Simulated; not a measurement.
# Simulated STM of honeycomb PAs, 3 layers, AA', part 3 of 3

Aim: Tersoff-Hamann images and vacuum spectra of honeycomb PAs, 3 layers, AA'.

Plane-wave DFT, PBE-D3(BJ), built-in PAW (the session's first sound run).

So far. Step 2 (Relaxing the slab): The lattice constant a goes from 3.440 to 3.420 Å. Step 3 (Band densities for the images): Over the biases and setpoints the corrugation runs from 0.017 to 0.40 Å.

**4. The same run with other settings**

Level of this step: plane-wave DFT, PBE-D3(BJ), built-in PAW; Tersoff-Hamann images.

A run with a changed input: it repeats the earlier run that gave the images with kpoints.mp_grid.grid from [24, 24, 1] to [5, 5, 1]; its output block differs too.

input.yaml

```yaml
crystal:
  lattice:
    - [3.4201057741, 0.0, 0.0]
    - [-1.7100528871, 2.961898484, 0.0]
    - [0.0, 0.0, 28.7199605408]
  atoms:
    - { symbol: As, position: [0.6666666667, 0.3333333333, 0.2959614094] }
    - { symbol: P, position: [0.3333333333, 0.6666666667, 0.3420708239] }
    - { symbol: As, position: [0.3333333333, 0.6666666667, 0.4769748756] }
    - { symbol: P, position: [0.6666666667, 0.3333333333, 0.5230987117] }
    - { symbol: As, position: [0.6666666667, 0.3333333333, 0.6579025085] }
    - { symbol: P, position: [0.3333333333, 0.6666666667, 0.7040385906] }
kpoints:
  mp_grid: { grid: [5, 5, 1] }
hamiltonian:
  xc: pbe
  dispersion: d3bj
scf:
  occupations: { method: fermi_dirac, width: 0.05 }
  convergence: { dr2_threshold: 1.0e-09 }
  n_extra_bands: 13
efield:
  axis: 3
  dipole_correction: true
  ramp_position: 0.97
  ramp_width: 0.06
output:
  band_densities: [{ e_range: [-1.5, 0] }, { e_range: [0, 1.5] }]
  write_potential: true
  write_density: true
  volumetric_format: npy
```

On the command line:

```sh
$ dft run input.yaml --threads 2 --pin off --max-ram 3072MiB --backend cpu --events-out ev --progress --plain --runs-dir out
```

Numbers of over 12 decimals in the logs are rounded to 6 here.

The log of the run:

```text
[...]
Crystal: 6 atoms, lattice volume = 290.933 Å³
Basis set: ecut = 420 eV, 5675 PW (Γ)
Bands: 43, of which v1, the nominal top of the filled ones, is band 30 counted from 1 (29 counted from 0)
Symmetry: 6 space group operations
[...]
k-points: 5 of 25 (time reversal used)
[...]
SCF iter   1: F=—  HF=-16836.482386 eV  |F-HF|=—  |Δ(HF+E_count)|=         —  Δρ=1.72e-3  dr2=8.86e-2  ethr=1.77e-3  p=0.014 e·Å  D=8.70e-3 V/Å  ΔV_dip=-0.25 eV  dr2_dipole=7.56e-2  V_vac-E_F(+/−)=4.62/4.87 eV  ⟨swp⟩=8.8  Hψ=1090  notcnv=0  defer=6
[...]
SCF iter  12: F=-16836.461334 eV  HF=-16836.461334 eV  |F-HF|=5.02e-10  |Δ(HF+E_count)|=   1.27e-9  Δρ=2.54e-7  dr2=5.84e-10  ethr=1.67e-12  p=-0.081 e·Å  D=-5.01e-2 V/Å  ΔV_dip=1.44 eV  dr2_dipole=1.77e-10  V_vac-E_F(+/−)=5.52/4.08 eV  ⟨swp⟩=13.8  Hψ=930  notcnv=0
SCF 1 converged in 12 iterations: F = -16836.461334 eV  dr2 = 5.84e-10
[...]
SCF converged after 12 iterations
Free energy (F): -16836.461334 eV
[...]
Internal energy: -16836.461241 eV  (E = F + TS)
E sigma→0 (E₀):  -16836.461287 eV
Entropy (-TS):   -0.000093 eV (-0.015 meV/atom)
Fermi energy:    1.011408 eV
Dipole field:    D = -0.050132 V/Å  (p = -0.080602 e·Å, saw-weighted, corrected)
Work function:   Φ+ = 5.5189 eV   Φ− = 4.0792 eV
[...]
--- Band table (eV; the first three rows and the last of 5) ---
  k-point 0: bands = [... 26 lower, 0.1015, 0.4231, 0.5867, 0.5867, 2.5139, 3.0551, 3.4139, 3.4139, ... 9 higher]
  k-point 1: bands = [... 26 lower, -0.8540, -0.3688, -0.2170, 0.5638, 1.9615, 2.4545, 2.9515, 4.3367, ... 9 higher]
  k-point 2: bands = [... 26 lower, -1.5173, -1.3355, -0.9835, -0.4183, 1.4374, 1.9684, 2.5167, 3.0406, ... 9 higher]
  k-point 4: bands = [... 26 lower, -2.0128, -1.8679, -1.4258, -0.8947, 2.0777, 2.6050, 3.1743, 3.9598, ... 9 higher]
--- Band densities, each state counted as filled ---
  window                                       electrons  max residual (eV)  cut levels
  e_range: [-1.5, 0]                            3.520000             4.6e-6           0
  e_range: [0, 1.5]                             2.400000             5.0e-5           0
```

The job ended after 2.1 s (2 threads of Intel Xeon 6975P-C (Granite Rapids), shared host; peak memory 0.53 GiB; 4 s of CPU time).

```csv
quantity,this run,earlier run,difference
dipole along the normal (e·Å),-0.08060,-0.08010,-5.0e-4
decay constant at -1.5 V (Å⁻¹),1.313,1.310,0.0034
"corrugation at -1.5 V, setpoint from 3 Å (Å)",0.3629,0.3499,0.013
decay constant at +1.5 V (Å⁻¹),1.259,1.220,0.038
"corrugation at +1.5 V, setpoint from 3 Å (Å)",0.1409,0.1065,0.034
```

What moves beyond 0.01 in its unit (for the dipole 0.5 % and 5e-5 e·Å, for corrugations under 0.1 Å a tenth of their size): decay constant at +1.5 V (+0.0383 Å⁻¹), corrugation at +1.5 V, setpoint from 3 Å (+0.0344 Å), corrugation at -1.5 V, setpoint from 3 Å (+0.0131 Å) and dipole along the normal (-0.000503 e·Å).

The change shows in the results, which are not taken further.

**5. A changed input: scf.n_extra_bands = 16**

Another changed input: it repeats the earlier run that gave the images with scf.n_extra_bands from 13 to 16; its output block differs too.

input.yaml, as its differences from that of step 4:

```diff
@@ -13,3 +13,3 @@
 kpoints:
-  mp_grid: { grid: [5, 5, 1] }
+  mp_grid: { grid: [24, 24, 1] }
 hamiltonian:
@@ -20,3 +20,3 @@
   convergence: { dr2_threshold: 1.0e-09 }
-  n_extra_bands: 13
+  n_extra_bands: 16
 efield:
```

The log of the run:

```text
[...]
Crystal: 6 atoms, lattice volume = 290.933 Å³
Basis set: ecut = 420 eV, 5675 PW (Γ)
Bands: 46, of which v1, the nominal top of the filled ones, is band 30 counted from 1 (29 counted from 0)
Symmetry: 6 space group operations
[...]
k-points: 61 of 576 (time reversal used)
[...]
SCF iter   1: F=—  HF=-16836.659087 eV  |F-HF|=—  |Δ(HF+E_count)|=         —  Δρ=1.62e-3  dr2=8.13e-2  ethr=1.77e-3  p=0.014 e·Å  D=8.70e-3 V/Å  ΔV_dip=-0.25 eV  dr2_dipole=7.07e-2  V_vac-E_F(+/−)=4.62/4.87 eV  ⟨swp⟩=8.5  Hψ=14769  notcnv=0  defer=165
[...]
SCF iter  12: F=-16836.638578 eV  HF=-16836.638578 eV  |F-HF|=5.06e-10  |Δ(HF+E_count)|=  8.88e-10  Δρ=2.74e-7  dr2=6.22e-10  ethr=1.67e-12  p=-0.080 e·Å  D=-4.98e-2 V/Å  ΔV_dip=1.43 eV  dr2_dipole=1.92e-10  V_vac-E_F(+/−)=5.53/4.10 eV  ⟨swp⟩=14.2  Hψ=13299  notcnv=0
SCF 1 converged in 12 iterations: F = -16836.638578 eV  dr2 = 6.22e-10
[...]
SCF converged after 12 iterations
Free energy (F): -16836.638578 eV
[...]
Internal energy: -16836.638520 eV  (E = F + TS)
E sigma→0 (E₀):  -16836.638549 eV
Entropy (-TS):   -0.000058 eV (-0.010 meV/atom)
Fermi energy:    0.994197 eV
Dipole field:    D = -0.049834 V/Å  (p = -0.080123 e·Å, saw-weighted, corrected)
Work function:   Φ+ = 5.5328 eV   Φ− = 4.1015 eV
[...]
--- Band table (eV; the first three rows and the last of 61) ---
  k-point 0: bands = [... 26 lower, 0.0893, 0.4138, 0.5690, 0.5690, 2.5071, 3.0461, 3.4067, 3.4067, ... 12 higher]
  k-point 1: bands = [... 26 lower, 0.0272, 0.2852, 0.4408, 0.5070, 2.7081, 3.2386, 3.3854, 3.4764, ... 12 higher]
  k-point 2: bands = [... 26 lower, -0.3123, -0.1417, 0.3381, 0.4672, 2.8412, 3.3253, 3.5894, 3.6623, ... 12 higher]
  k-point 60: bands = [... 26 lower, -1.9818, -1.7696, -1.3397, -1.2875, 1.5640, 2.0746, 2.6309, 4.3695, ... 12 higher]
--- Band densities, each state counted as filled ---
  window                                       electrons  max residual (eV)  cut levels
  e_range: [-1.5, 0]                            2.840278             4.5e-6           0
  e_range: [0, 1.5]                             2.347222             1.2e-4           0
```

Elapsed: 22 s, on 2 threads; peak memory 1.1 GiB; 44 s of CPU time.

Numbers from this step:

- dipole along the normal: -0.08012 e·Å

Tip height over the top atom over a1 and a2. Constant current at the density 2.885e-04 e/Å^3, sample bias -1.5 V.

Ten even steps from '0' (2.82 Å) to '9' (3.17 Å):
```
122334556666666655433221
223345667777777665433221
233456677888877665433222
334567788898887765433222
345677889999887765432222
456678999999987665432223
456788999999887654332233
567789999999877654322234
567889999998876543222234
567899999998765432212234
567889999887654322112234
667888988876653221112235
567788887765543210012345
567777777654332100012334
566677666543221000012234
556666655432210000012234
455555544322100000012234
444444433221100000112233
333333332211111111112233
333332222222222222222222
222222222222233222222222
222222233333343333332222
111222334444554444332221
112233445555655554433221
```
Columns: a1 from 0 to 0.958; rows upwards: a2 from 0 to 0.958.

Tip height over the top atom over a1 and a2. Constant current at the density 2.614e-05 e/Å^3, sample bias +1.5 V.

Ten even steps from '_' (2.95 Å) to '@' (3.06 Å):
```
@@@@@@%%%%##**++==----::::----==++**##%%%%@@@@@@
@@@@%%%%##**++====--::::::--====++**##%%%%@@@@@@
@@%%%%##****++==--::::::::--==++****##%%%%@@@@@@
%%%%##****++==--::::::::::--==++****##%%%%%%%%%%
####****++==--::::::::::::--==++****######%%%%##
****++++==--::::::..::::::--==++++****##########
++++====--::::........::::--====++++************
======--::::::......::::::--======++++++++++++++
==----::::::........::::::----==================
----::::::::::..::::::::::----------------------
::::::::::::::::::::::::::::::::::::::::::::::::
::::::::::::::::::::::::::::::::..........::::::
::--------------------::::::......____......::::
----==============----::::....__________....::::
======++++++++======--::::..____________..::::--
==++++******++++====--::....__________....::--==
++************++++==--::..____________..::--==++
**##########****++==--::..__________..::--==++**
##%%%%%%%%####**++==--::....____....::--==++**##
%%%%%%%%%%####**++==--::..........::--==++**####
@@@@@@@@%%%%##**++==--::::....::::--==++**##%%%%
@@@@@@@@%%%%##**++==--::::::::::--==++**##%%%%@@
@@@@@@@@%%####**++==--::::::::--==++**####%%@@@@
@@@@@@@@%%##**++====--::::::--====++**##%%@@@@@@
```
Columns: a1 from 0 to 0.958; rows upwards: a2 from 0 to 0.958.

```csv
quantity,this run,earlier run,difference
dipole along the normal (e·Å),-0.08012,-0.08010,-2.3e-5
decay constant at -1.5 V (Å⁻¹),1.310,1.310,1.1e-5
"corrugation at -1.5 V, setpoint from 3 Å (Å)",0.3499,0.3499,-6.9e-7
decay constant at +1.5 V (Å⁻¹),1.220,1.220,2.0e-6
"corrugation at +1.5 V, setpoint from 3 Å (Å)",0.1065,0.1065,-4.1e-6
```

Nothing in the table moves by 0.01 in its unit (for the dipole 0.5 % and 5e-5 e·Å). The run took 12 SCF cycles against 11.

**6. Results**

```
filled states, sample bias -1 V, setpoint the mean density at 3 Å   : corrugation 0.32 Å, highest over P
filled states, sample bias -1 V, setpoint the mean density at 5 Å   : corrugation 0.055 Å, highest over P
filled states, sample bias -1.5 V, setpoint the mean density at 3 Å : corrugation 0.35 Å, highest over P
filled states, sample bias -1.5 V, setpoint the mean density at 5 Å : corrugation 0.062 Å, highest over P
filled states, sample bias -2.5 V, setpoint the mean density at 3 Å : corrugation 0.40 Å, highest over P
filled states, sample bias -2.5 V, setpoint the mean density at 5 Å : corrugation 0.073 Å, highest over P
empty states, sample bias +1 V, setpoint the mean density at 3 Å    : corrugation 0.15 Å, highest 2.0 Å off the nearest upper atom (P)
empty states, sample bias +1 V, setpoint the mean density at 5 Å    : corrugation 0.064 Å, highest 2.0 Å off the nearest upper atom (P)
empty states, sample bias +1.5 V, setpoint the mean density at 3 Å  : corrugation 0.11 Å, highest 2.0 Å off the nearest upper atom (P)
empty states, sample bias +1.5 V, setpoint the mean density at 5 Å  : corrugation 0.037 Å, highest 2.0 Å off the nearest upper atom (P)
empty states, sample bias +2.5 V, setpoint the mean density at 3 Å  : corrugation 0.094 Å, highest 2.0 Å off the nearest upper atom (P)
empty states, sample bias +2.5 V, setpoint the mean density at 5 Å  : corrugation 0.017 Å, highest 2.0 Å off the nearest upper atom (P)
```

What this shows: The bright spots lie over P in the filled states and over a site between the upper atoms in the empty states, with corrugations from 0.017 to 0.40 Å. Between 3 and 5 Å the density falls as exp(−2κz) with κ from 1.14 to 1.33 Å⁻¹, so the current drops by a factor of 9.9 to 14 per ångström. Biases count from the Fermi level of the run, which lies in the gap, so windows that don't reach a band edge give no image. The Tersoff-Hamann model takes an s-wave tip and leaves out forces between tip and sample. Spin-orbit coupling is left out.

[Logs are printed without paths, hosts, clocks, repeated set-up lines and the standing remarks that a program may print on its own settings, such as how far it seeks lower states.]

[Hosts, paths, dates, database ids (printed as entryN), source tags and the programs' standing remarks are cut or masked in the printed files.]
